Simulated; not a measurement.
# Phonon-limited resistivity of TaAgPt in the AlB2 type

Wanted: the electron–phonon coupling λ, α²F(ω) and the phonon-limited resistivity of TaAgPt in the AlB2 type, on meshes from cheap to dear.

Program: an electronic-structure code. Level of theory: DFT PBE, scalar-relativistic, plane waves, PAW; PAW set soft_1. Results are calculated unless marked as measured.

The structure was built from a prototype and need not be the compound's stable phase.

## Step 1: Set-up

The structure is hexagonal, space group P-6m2 (No. 187). The conventional cell has a = 3.810 Å, b = 3.810 Å, c = 4.001 Å, α = 90.00°, β = 90.00°, γ = 120.00°. Nearest to Ta lie 6 Ag at 2.97 Å and 6 Pt at 2.97 Å. Nearest to Ag lie 3 Pt at 2.20 Å and 6 Ta at 2.97 Å. Nearest to Pt lie 3 Ag at 2.20 Å and 6 Ta at 2.97 Å. Farther neighbours are not listed.

## Step 2: Rough relaxation

The start is far from rest, so a relaxation with loose thresholds does the first part.

The input, input.yaml:

```yaml
crystal:
  lattice:
    - [3.81011, 0.0, 0.0]
    - [-1.90506, 3.29965, 0.0]
    - [0.0, 0.0, 4.00062]
  atoms:
    - { symbol: Ta, position: [0.0, 0.0, 0.0] }
    - { symbol: Ag, position: [0.33333333, 0.66666667, 0.5] }
    - { symbol: Pt, position: [0.66666667, 0.33333333, 0.5] }
kpoints:
  mp_grid: { grid: [6, 6, 6] }
hamiltonian:
  xc: pbe
  pseudopotentials: { kind: paw, paw: { folder: soft_1 } }
scf:
  occupations: { method: gaussian, width: 0.1 }
output:
  forces: true
  stress: true
  eigenvalues: true
relax:
  adjacent_minimum: "off"
  f_tol: 0.05
  max_steps: 80
  cell: { stress_tol: 0.5 }
```

Command:

```console
> dft run input.yaml --threads 4 --pin off --max-ram 12288MiB --backend cpu --events-out ev --progress --plain --runs-dir out
```

Numbers of over 12 decimals in the logs are rounded to 6 here.

Log:

```text
The last accepted step is kept in <dir> (removed where the run ends without a failure and the disk answers)
Engine: dft, aarch64-unknown-linux-gnu
Pseudopotentials: kind: paw
Pseudopotential: Ta, paw, valence charge 13, recommended cutoff 420 eV (normal), soft_1/Ta.paw
Pseudopotential: Ag, paw, valence charge 19, recommended cutoff 420 eV (normal), soft_1/Ag.paw
Pseudopotential: Pt, paw, valence charge 18, recommended cutoff 420 eV (normal), soft_1/Pt.paw
Functional definition: PBE
  parameter kappa = 0.804
  parameter beta = 0.066725
  exchange = pbe_x(kappa = kappa, mu = beta*pi^2/3)
  correlation = pbe_c(beta = beta)
Crystal: 3 atoms, lattice volume = 50.296 Å³
Basis set: ecut = 420 eV, 985 PW (Γ), exchange–correlation on 54×54×54 points (8 copies of the dense FFT grid, shifted against one another)
Bands: 30, of which v1, the nominal top of the filled ones, is band 25 counted from 1 (24 counted from 0)
Symmetry: 12 space group operations
Space group: P-6m2 (ITA 187), of the structure as read, at distance tolerance 3.7e-5 Å
k-points: 28 of 216 (time reversal used)
Non-local potential: Ta, projectors of the file, l = 0: 3, l = 1: 2, l = 2: 2, l = 3: 1
Non-local potential: Ag, projectors of the file, l = 0: 3, l = 1: 2, l = 2: 2, l = 3: 1
Non-local potential: Pt, projectors of the file, l = 0: 3, l = 1: 2, l = 2: 2, l = 3: 1
PAW form: soft (Blöchl's): semilocal exchange-correlation on the pseudo side does not see the compensation charge
PAW one-centre angular grid: Ta, 590 points (default); XC on 64 Gauss nodes
PAW one-centre angular grid: Ag, 590 points (default); XC on 64 Gauss nodes
PAW one-centre angular grid: Pt, 590 points (default); XC on 64 Gauss nodes
Initial density: superposition of atomic densities (chi_scale 0.1, normalization cell, long waves kept (reshape's long-wave potential 0.00 eV rms))
Initial wavefunctions: pseudopotential atomic-orbital guess
Functional: x = pbe(κ = 0.804, μ = 0.219515), c = pbe(β = 0.066725)
SCF iter   1: F=—  HF=-30047.722850 eV  |F-HF|=—  |Δ(HF+E_count)|=         —  Δρ=2.08e-1  dr2=4.41e1  ethr=3.10e-3  ⟨swp⟩=4.2  Hψ=2747  notcnv=0
preconditioner: auto → Kerker (q_TF=auto, 2.726 Å⁻¹)  [metal: Δε(μ)=0.036 eV  Ē_g=6.064 eV  σ=0.100 eV  W_gap=0.19  n_scr=20 (ndim 8)  ℏωp=26.7 eV  f_vac=0.000  D(μ)=5.79/eV (n_scr^D=82)]
SCF iter   2: F=—  HF=-30044.154472 eV  |F-HF|=—  |Δ(HF+E_count)|=    3.57e0  Δρ=1.08e-1  dr2=1.32e1  ethr=3.10e-3  ⟨swp⟩=2.0  Hψ=1556  notcnv=0  defer=4
SCF iter   3: F=—  HF=-30042.717437 eV  |F-HF|=—  |Δ(HF+E_count)|=    1.44e0  Δρ=1.98e-2  dr2=3.80e-1  ethr=3.10e-3  ⟨swp⟩=2.2  Hψ=1403  notcnv=0  defer=4
SCF iter   4: F=—  HF=-30042.660023 eV  |F-HF|=—  |Δ(HF+E_count)|=   5.74e-2  Δρ=4.81e-3  dr2=2.35e-2  ethr=7.61e-4  ⟨swp⟩=2.0  Hψ=1147  notcnv=0  defer=3
SCF iter   5: F=—  HF=-30042.656387 eV  |F-HF|=—  |Δ(HF+E_count)|=   3.64e-3  Δρ=1.41e-3  dr2=1.61e-3  ethr=4.69e-5  ⟨swp⟩=1.5  Hψ=917  notcnv=0  defer=3
SCF iter   6: F=—  HF=-30042.656260 eV  |F-HF|=—  |Δ(HF+E_count)|=   1.27e-4  Δρ=4.41e-4  dr2=9.32e-5  ethr=3.21e-6  ⟨swp⟩=2.0  Hψ=1145  notcnv=0  defer=3
SCF iter   7: F=—  HF=-30042.656270 eV  |F-HF|=—  |Δ(HF+E_count)|=   1.03e-5  Δρ=1.56e-4  dr2=9.16e-6  ethr=1.86e-7  ⟨swp⟩=2.0  Hψ=1348  notcnv=0  defer=3
SCF iter   8: F=—  HF=-30042.656269 eV  |F-HF|=—  |Δ(HF+E_count)|=   1.75e-6  Δρ=3.80e-5  dr2=1.34e-6  ethr=1.83e-8  ⟨swp⟩=2.2  Hψ=1307  notcnv=0  defer=3
SCF iter   9: F=-30042.656268 eV  HF=-30042.656268 eV  |F-HF|=3.63e-8  |Δ(HF+E_count)|=   1.58e-7  Δρ=1.02e-5  dr2=6.73e-8  ethr=2.00e-10  ⟨swp⟩=3.8  Hψ=2943  notcnv=0
SCF 1 converged in 9 iterations: F = -30042.656268 eV  dr2 = 6.73e-8
  greatest PAW one-centre occupation: 1.002 electrons in one spin orbital (limit 2), on the Ag atom at site 1 (counted from 0), in its partial waves of l = 0
relax step   1: F+E_penalty+E_count = -30042.65626840 eV  Δ(F+E_penalty+E_count) = +0.000e0 eV  max|allowed force component| = 2.760e-16 eV/Å  Δτ_max = 0.0000 Å  P = +53.238 GPa  Ω = 50.296 Å³  (9 SCF iters, dr2 threshold 1.00e-7 eV, accepted)
Crystal: 3 atoms, lattice volume = 54.849 Å³
Basis set: ecut = 420 eV, 1081 PW (Γ), exchange–correlation on 54×54×54 points (8 copies of the dense FFT grid, shifted against one another)
Initial density: handed on by an earlier stage of this run
Initial wavefunctions: those handed on with the density
iter 1 solved again at ethr=1.77e-3 eV; its pass at ethr=3.10e-3 eV (dr2=8.85e-1 eV) is discarded
SCF iter   1: F=—  HF=-30044.753604 eV  |F-HF|=—  |Δ(HF+E_count)|=         —  Δρ=2.55e-2  dr2=8.91e-1  ethr=1.77e-3  ⟨swp⟩=1.0  Hψ=4401  notcnv=0
preconditioner: auto → Kerker (q_TF=auto, 2.687 Å⁻¹)  [metal: Δε(μ)=0.033 eV  Ē_g=6.507 eV  σ=0.100 eV  W_gap=0.18  n_scr=20 (ndim 8)  ℏωp=25.6 eV  f_vac=0.000  D(μ)=5.08/eV (n_scr^D=70)]
SCF iter   2: F=—  HF=-30044.656535 eV  |F-HF|=—  |Δ(HF+E_count)|=   9.71e-2  Δρ=1.21e-2  dr2=2.24e-1  ethr=1.77e-3  ⟨swp⟩=1.2  Hψ=847  notcnv=0
SCF iter   3: F=—  HF=-30044.622610 eV  |F-HF|=—  |Δ(HF+E_count)|=   3.39e-2  Δρ=2.36e-3  dr2=5.38e-3  ethr=4.49e-4  ⟨swp⟩=1.3  Hψ=994  notcnv=0
SCF iter   4: F=—  HF=-30044.621526 eV  |F-HF|=—  |Δ(HF+E_count)|=   1.08e-3  Δρ=8.27e-4  dr2=3.48e-4  ethr=1.08e-5  ⟨swp⟩=2.0  Hψ=1182  notcnv=0
SCF iter   5: F=—  HF=-30044.621453 eV  |F-HF|=—  |Δ(HF+E_count)|=   7.34e-5  Δρ=2.34e-4  dr2=4.10e-5  ethr=6.95e-7  ⟨swp⟩=2.0  Hψ=1294  notcnv=0
SCF iter   6: F=—  HF=-30044.621469 eV  |F-HF|=—  |Δ(HF+E_count)|=   1.60e-5  Δρ=6.65e-5  dr2=3.34e-6  ethr=8.21e-8  ⟨swp⟩=2.1  Hψ=1011  notcnv=0
SCF iter   7: F=-30044.621469 eV  HF=-30044.621469 eV  |F-HF|=4.21e-8  |Δ(HF+E_count)|=   1.19e-7  Δρ=1.34e-5  dr2=1.19e-7  ethr=6.00e-10  ⟨swp⟩=5.8  Hψ=3251  notcnv=0
SCF 2 converged in 7 iterations: F = -30044.621469 eV  dr2 = 1.19e-7
relax step   2: F+E_penalty+E_count = -30044.62146862 eV  Δ(F+E_penalty+E_count) = -1.965e0 eV  max|allowed force component| = 2.776e-17 eV/Å  Δτ_max = 0.0000 Å  P = +20.662 GPa  Ω = 54.849 Å³  energy of the carried Pulay correction = -2.939e-3 eV  (7 SCF iters, dr2 threshold 3.00e-7 eV, accepted)
Crystal: 3 atoms, lattice volume = 55.858 Å³
Basis set: ecut = 420 eV, 1105 PW (Γ), exchange–correlation on 54×54×54 points (8 copies of the dense FFT grid, shifted against one another)
iter 1 solved again at ethr=1.37e-4 eV; its pass at ethr=3.10e-3 eV (dr2=6.83e-2 eV) is discarded
SCF iter   1: F=—  HF=-30045.858607 eV  |F-HF|=—  |Δ(HF+E_count)|=         —  Δρ=9.16e-3  dr2=6.70e-2  ethr=1.37e-4  ⟨swp⟩=1.0  Hψ=4170  notcnv=0
[...]
[... from here on, the SCF cycles and remarks between the steps are left out ...]
relax step   4: F+E_penalty+E_count = -30046.67646468 eV  Δ(F+E_penalty+E_count) = -8.346e-1 eV  max|allowed force component| = 9.849e-17 eV/Å  Δτ_max = 0.0000 Å  P = +2.309 GPa  Ω = 55.423 Å³  energy of the carried Pulay correction = -3.755e-3 eV  (6 SCF iters, dr2 threshold 3.00e-7 eV, accepted)
relax step   5: F+E_penalty+E_count = -30047.33432068 eV  Δ(F+E_penalty+E_count) = -6.579e-1 eV  max|allowed force component| = 1.025e-16 eV/Å  Δτ_max = 0.0000 Å  P = +0.130 GPa  Ω = 54.167 Å³  energy of the carried Pulay correction = -3.219e-3 eV  (6 SCF iters, dr2 threshold 3.00e-7 eV, accepted)
relax step   6: F+E_penalty+E_count = -30047.91837816 eV  Δ(F+E_penalty+E_count) = -5.841e-1 eV  max|allowed force component| = 1.513e-16 eV/Å  Δτ_max = 0.0000 Å  P = -0.137 GPa  Ω = 52.502 Å³  energy of the carried Pulay correction = -2.399e-3 eV  (7 SCF iters, dr2 threshold 3.00e-7 eV, accepted)
relax step   7: F+E_penalty+E_count = -30048.46201594 eV  Δ(F+E_penalty+E_count) = -5.436e-1 eV  max|allowed force component| = 1.449e-16 eV/Å  Δτ_max = 0.0000 Å  P = +1.351 GPa  Ω = 50.608 Å³  energy of the carried Pulay correction = -1.393e-3 eV  (7 SCF iters, dr2 threshold 3.00e-7 eV, accepted)
relax step   8: F+E_penalty+E_count = -30048.81617655 eV  Δ(F+E_penalty+E_count) = -3.542e-1 eV  max|allowed force component| = 5.860e-17 eV/Å  Δτ_max = 0.0000 Å  P = +4.865 GPa  Ω = 48.758 Å³  energy of the carried Pulay correction = -3.761e-4 eV  (6 SCF iters, dr2 threshold 3.00e-7 eV, accepted)
relax step   9: F+E_penalty+E_count = -30048.86199012 eV  Δ(F+E_penalty+E_count) = -4.581e-2 eV  max|allowed force component| = 5.166e-17 eV/Å  Δτ_max = 0.0000 Å  P = -1.325 GPa  Ω = 49.816 Å³  energy of the carried Pulay correction = -1.153e-3 eV  (6 SCF iters, dr2 threshold 3.00e-7 eV, accepted)
relax step  10: F+E_penalty+E_count = -30048.86343904 eV  Δ(F+E_penalty+E_count) = -1.449e-3 eV  max|allowed force component| = 1.388e-16 eV/Å  Δτ_max = 0.0000 Å  P = +0.062 GPa  Ω = 49.528 Å³  energy of the carried Pulay correction = -9.598e-4 eV  (6 SCF iters, dr2 threshold 3.00e-7 eV, accepted)
relax step  11: F+E_penalty+E_count = -30048.94412804 eV  Δ(F+E_penalty+E_count) = -8.069e-2 eV  max|allowed force component| = 1.049e-16 eV/Å  Δτ_max = 0.0000 Å  P = +2.745 GPa  Ω = 49.528 Å³  stress off target by 4.02e0 GPa  SCF on the basis re-selected at this cell (its energy is not comparable with the rows above)  (6 SCF iters)
relax step  12: F+E_penalty+E_count = -30048.95316172 eV  Δ(F+E_penalty+E_count) = -9.034e-3 eV  max|allowed force component| = 7.401e-17 eV/Å  Δτ_max = 0.0000 Å  P = +0.486 GPa  Ω = 50.072 Å³  energy of the carried Pulay correction = -2.984e-4 eV  (6 SCF iters, dr2 threshold 3.00e-7 eV, accepted)
relax step  13: F+E_penalty+E_count = -30048.95350336 eV  Δ(F+E_penalty+E_count) = -3.416e-4 eV  max|allowed force component| = 5.089e-17 eV/Å  Δτ_max = 0.0000 Å  P = +0.036 GPa  Ω = 50.187 Å³  energy of the carried Pulay correction = -3.621e-4 eV  (6 SCF iters, dr2 threshold 3.00e-7 eV, accepted)
iter 1 solved again at ethr=1.07e-8 eV; its pass at ethr=3.10e-3 eV (dr2=5.36e-6 eV) is discarded
SCF iter   1: F=—  HF=-30048.953715 eV  |F-HF|=—  |Δ(HF+E_count)|=         —  Δρ=2.82e-4  dr2=9.33e-7  ethr=1.07e-8  ⟨swp⟩=3.1  Hψ=5027  notcnv=0
preconditioner: auto → none  [metal: Δε(μ)=0.023 eV  Ē_g=6.797 eV  σ=0.100 eV  W_gap=0.13  n_scr=8 (ndim 8)  ℏωp=26.7 eV  f_vac=0.000  D(μ)=2.22/eV (n_scr^D=26)]
SCF iter   2: F=—  HF=-30048.953810 eV  |F-HF|=—  |Δ(HF+E_count)|=   9.48e-5  Δρ=1.41e-4  dr2=2.27e-7  ethr=1.87e-9  ⟨swp⟩=1.0  Hψ=840  notcnv=0
SCF iter   3: F=—  HF=-30048.953835 eV  |F-HF|=—  |Δ(HF+E_count)|=   2.51e-5  Δρ=7.08e-6  dr2=1.12e-8  ethr=4.53e-10  ⟨swp⟩=2.0  Hψ=1108  notcnv=0
iter 4 did not close the SCF: its close was put off for the readings that it lacked (scf_convergence_deferred on its scf_iter line)
SCF iter   4: F=-30048.953835 eV  HF=-30048.953835 eV  |F-HF|=5.97e-10  |Δ(HF+E_count)|=   2.77e-8  Δρ=9.37e-7  dr2=8.67e-11  ethr=2.24e-11  ⟨swp⟩=2.0  Hψ=1397  notcnv=0
iter 5 did not close the SCF: its close was put off for the readings that it lacked (scf_convergence_deferred on its scf_iter line)
SCF iter   5: F=-30048.953835 eV  HF=-30048.953835 eV  |F-HF|=1.46e-11  |Δ(HF+E_count)|=  5.97e-10  Δρ=1.00e-7  dr2=3.38e-12  ethr=1.00e-12  ⟨swp⟩=1.0  Hψ=840  notcnv=0
SCF iter   6: F=-30048.953835 eV  HF=-30048.953835 eV  |F-HF|=3.64e-12  |Δ(HF+E_count)|=  3.64e-12  Δρ=2.03e-8  dr2=8.17e-14  ethr=1.00e-12  ⟨swp⟩=1.2  Hψ=1799  notcnv=0
SCF 14 converged in 6 iterations: F = -30048.953835 eV  dr2 = 8.17e-14
relax step  14: F+E_penalty+E_count = -30048.95383493 eV  Δ(F+E_penalty+E_count) = -3.316e-4 eV  max|allowed force component| = 4.009e-17 eV/Å  Δτ_max = 0.0000 Å  P = +0.032 GPa  Ω = 50.187 Å³  stress off target by 6.51e-2 GPa  SCF on the basis re-selected at this cell (its energy is not comparable with the rows above)  (6 SCF iters)
basis re-selected at this cell: Δ(F+E_penalty+E_count) = -3.316e-4 eV, ΔP = -0.004 GPa vs the last step (what re-selecting the basis moved, of the pressure what is left beyond the Pulay correction that the steps carried, after the strain that the cell walked since its last selection, with what the two solves' SCF thresholds leave and, on support functions, any second-order correction that the steps lacked; it is no m [...]
SCF converged after 6 iterations
Free energy (F): -30048.953835 eV
Harris-Foulkes:  -30048.953835 eV  (|F-HF|=3.64e-12)
Internal energy: -30048.942711 eV  (E = F + TS)
E sigma→0 (E₀):  -30048.948273 eV
Entropy (-TS):   -0.011123 eV (-3.708 meV/atom)
Fermi energy:    19.734204 eV
--- Per-component energies (eV) ---
  E_band       = -488.359786
  E_kinetic    = 1453.682552
  E_local      = -4334.512309  (includes V_loc(G=0)·N_el)
  E_nonlocal   = 222.280137
  E_hartree    = 1897.430797
  E_xc         = -713.070484
  E_vxc        = -707.082163  (∫ρ·V_xc dr)
  E_paw        = -21741.648612  (= ΣΔE_a)
  E_vpaw       = -917.591155  (= ΣTr[D̂ρ^β])
  E_aug_tail   = 0.001559  (compensation charges beyond the density's cutoff)
  E_ewald      = -6833.106350
  E_smearing   = -0.011123  (= −TS)
  E_closure    = 0.000000  (closes the sum)
  Σ components = -30048.953835   (vs F -30048.953835, Δ=0.00e0)
--- Forces (eV/Å), atoms counted from 1 ---
  atom   1  Ta    -0.00000000     0.00000000    -0.00000000
  atom   2  Ag     0.00000000    -0.00000000     0.00000000
  atom   3  Pt     0.00000000     0.00000000     0.00000000
  max |Σ_I F_I| component: 7.40e-17 eV/Å
--- Stress (GPa, compression-positive) ---
        0.065101      -0.000000      -0.000000
       -0.000000       0.065101       0.000000
       -0.000000       0.000000      -0.032933
  P = ⅓ Tr σ = 0.0324 GPa (0.324 kbar)
--- Band table (eV; the first three rows and the last of 28) ---
  k-point 0: bands = [... 21 lower, 17.8646, 18.2336, 18.2336, 18.4374, 18.4374, 23.7385, 23.7385, 24.6713, ... 1 higher]
  k-point 1: bands = [... 21 lower, 17.2827, 17.2827, 19.0645, 19.7527, 19.7527, 22.5171, 22.5171, 24.8036, ... 1 higher]
  k-point 2: bands = [... 21 lower, 16.4097, 17.6817, 21.1654, 21.1654, 21.5441, 21.6551, 21.6551, 25.0962, ... 1 higher]
  k-point 27: bands = [... 21 lower, 18.2661, 18.6550, 19.6501, 19.7139, 20.7121, 21.6640, 23.0455, 24.2689, ... 1 higher]
--- Relaxed structure (12 steps of the walk, 12 accepted, 2 SCFs on fresh bases) ---
  F+E_penalty+E_count = -30048.95383493 eV   max|allowed force component| = 4.009e-17 eV/Å   (the final SCF, on the basis selected at the relaxed cell)
  cell:  # Å, volume = 50.1875 Å³
    - [4.587304, 3.475598106305556e-6, -7.589234985645782e-18]
    - [-2.293655, 3.972720, 3.794622472493653e-18]
    - [-7.968708175184901e-18, 0, 2.753909]
  atoms:
    - { symbol: Ta, position: [0, 0, 0] }
    - { symbol: Ag, position: [0.333333, 0.666667, 0.500000] }
    - { symbol: Pt, position: [0.666667, 0.333333, 0.500000] }
```

Run time: 18 s. Hardware: 4 threads of Arm Neoverse V1, shared host; peak memory 0.41 GiB.

Relaxation path:

| step | energy less that of the first step (eV) | largest force component (eV/Å) | pressure (GPa) | volume (Å³) |
| --- | --- | --- | --- | --- |
| 1 | 0.0000 | 0.0000 | 53.24 | 50.30 |
| 2 | -1.9652 | 0.0000 | 20.66 | 54.85 |
| 3 | -3.1856 | 0.0000 | 8.03 | 55.86 |
| 4 | -4.0202 | 0.0000 | 2.31 | 55.42 |
| 5 | -4.6781 | 0.0000 | 0.13 | 54.17 |
| 6 | -5.2621 | 0.0000 | -0.14 | 52.50 |
| 7 | -5.8057 | 0.0000 | 1.35 | 50.61 |
| 8 | -6.1599 | 0.0000 | 4.86 | 48.76 |
| 9 | -6.2057 | 0.0000 | -1.32 | 49.82 |
| 10 | -6.2072 | 0.0000 | 0.06 | 49.53 |
| 11* | -6.2879 | 0.0000 | 2.75 | 49.53 |
| 12 | -6.2969 | 0.0000 | 0.49 | 50.07 |
| 13 | -6.2972 | 0.0000 | 0.04 | 50.19 |
| 14* | -6.2976 | 0.0000 | 0.03 | 50.19 |

Relaxation steps marked * repeat the geometry before them on a plane-wave basis chosen anew for their cell, so energy and pressure can jump there.

Forces are held to the 12 operations that the run works with; a distortion that breaks them can't arise in this run.

| cell as run | before | after | change |
| --- | --- | --- | --- |
| a (Å) | 3.810 | 4.587 | +20.4 % |
| b (Å) | 3.810 | 4.587 | +20.4 % |
| c (Å) | 4.001 | 2.754 | -31.2 % |
| volume (Å³/atom) | 16.77 | 16.73 | -0.2 % |

Final coordinates:

```
Ta Ag Pt
1.0
     4.58730    0.00000    0.00000
    -2.29366    3.97272    0.00000
     0.00000    0.00000    2.75391
Ta Ag Pt
1 1 1
Direct
  0.00000 0.00000 0.00000
  0.33333 0.66667 0.50000
  0.66667 0.33333 0.50000
```

Numbers from this step:

```yaml
pressure: 0.03242 GPa
volume_per_atom: 16.73 Å³/atom
metallic_on_mesh: yes
gap_on_the_k_mesh: 0 eV
```

The largest force is now zero by symmetry and the largest stress component 0.065 GPa.

## Step 3: Relaxing cell and atoms

Lattice constant and positions set the bands and the force constants, so the cell is relaxed first.

input.yaml, the sections that differ from step 2:

```yaml
crystal:
  lattice:
    - [4.5873043426, 3.4756e-06, 0.0]
    - [-2.2936551812, 3.9727203578, 0.0]
    - [0.0, 0.0, 2.7539090712]
  atoms:
    - { symbol: Ta, position: [0.0, 0.0, 0.0] }
    - { symbol: Ag, position: [0.3333333333, 0.6666666667, 0.5] }
    - { symbol: Pt, position: [0.6666666667, 0.3333333333, 0.5] }
kpoints:
  mp_grid: { grid: [9, 9, 10] }
relax:
  adjacent_minimum: "off"
  f_tol: 0.005
  max_steps: 80
  cell: { stress_tol: 0.05 }
# hamiltonian, scf, output: as in step 2
```

Log:

```text
[the first part of the log is left out]
  E_vxc        = -707.009986  (∫ρ·V_xc dr)
  E_paw        = -21741.501850  (= ΣΔE_a)
  E_vpaw       = -917.352724  (= ΣTr[D̂ρ^β])
  E_aug_tail   = 0.001558  (compensation charges beyond the density's cutoff)
  E_ewald      = -6834.576646
  E_smearing   = -0.007702  (= −TS)
  E_closure    = -0.000000  (closes the sum)
  Σ components = -30048.977077   (vs F -30048.977077, Δ=0.00e0)
[...]
--- Stress (GPa, compression-positive) ---
        0.017083       0.000000      -0.000000
        0.000000       0.017083       0.000000
       -0.000000       0.000000       0.015536
  P = ⅓ Tr σ = 0.0166 GPa (0.166 kbar)
--- Band table (eV; the first three rows and the last of 72) ---
[...]
--- Relaxed structure (4 steps of the walk, 3 accepted, 1 SCFs on fresh bases) ---
[...]
cell:  # Å, volume = 50.1505 Å³
    - [4.577678, 3.468272912931272e-6, 0]
    - [-2.288842, 3.964383, 1.0087217992674574e-19]
    - [0, 0, 2.763467]
  atoms:
    - { symbol: Ta, position: [0, 0, 0] }
    - { symbol: Ag, position: [0.333333, 0.666667, 0.5] }
    - { symbol: Pt, position: [0.666667, 0.333333, 0.5] }
```

Wall time 17 s (4 threads); peak memory 0.48 GiB; 65 s of CPU time.

The steps of the relaxation:

| step | energy less that of the first step (eV) | largest force component (eV/Å) | pressure (GPa) | volume (Å³) |
| --- | --- | --- | --- | --- |
| 1 | 0.0000 | 0.0000 | -0.12 | 50.19 |
| 2 | 0.0008 | 0.0000 | 0.24 | 50.10 |
| 3 | -0.0012 | 0.0000 | -0.04 | 50.16 |
| 4 | -0.0013 | 0.0000 | 0.02 | 50.15 |
| 5 | -0.0012 | 0.0000 | 0.02 | 50.15 |

The log counts 1 steps on a newly chosen plane-wave basis, not all of them marked here; energy and pressure can jump at such steps. Relaxation step 2 was tried and not accepted.

| conventional cell, symmetrised | before | after | change |
| --- | --- | --- | --- |
| a (Å) | 4.587 | 4.578 | -0.2 % |
| b (Å) | 4.587 | 4.578 | -0.2 % |
| c (Å) | 2.754 | 2.763 | +0.3 % |
| volume (Å³/atom) | 16.73 | 16.72 | -0.1 % |

Final coordinates:

```cif
data_structure
_symmetry_space_group_name_H-M 'P 1'
_symmetry_Int_Tables_number 1
_cell_length_a 4.5777
_cell_length_b 4.5777
_cell_length_c 2.7635
_cell_angle_alpha 90.000
_cell_angle_beta 90.000
_cell_angle_gamma 120.000
_cell_volume 50.15
loop_
_atom_site_label
_atom_site_type_symbol
_atom_site_fract_x
_atom_site_fract_y
_atom_site_fract_z
_atom_site_occupancy
Ta1 Ta 0.00000 0.00000 0.00000 1
Ag2 Ag 0.33333 0.66667 0.50000 1
Pt3 Pt 0.66667 0.33333 0.50000 1
```

Numbers from this step:

- pressure: 0.01657 GPa
- volume per atom: 16.72 Å³/atom

The largest force is now zero by symmetry and the largest stress component 0.017 GPa.

[end of part 1 of 4]

[Logs are printed without paths, hosts, clocks, repeated set-up lines and the standing remarks that a program may print on its own settings, such as how far it seeks lower states.]

[Hosts, paths, dates, database ids (printed as entryN), source tags and the programs' standing remarks are cut or masked in the printed files.]
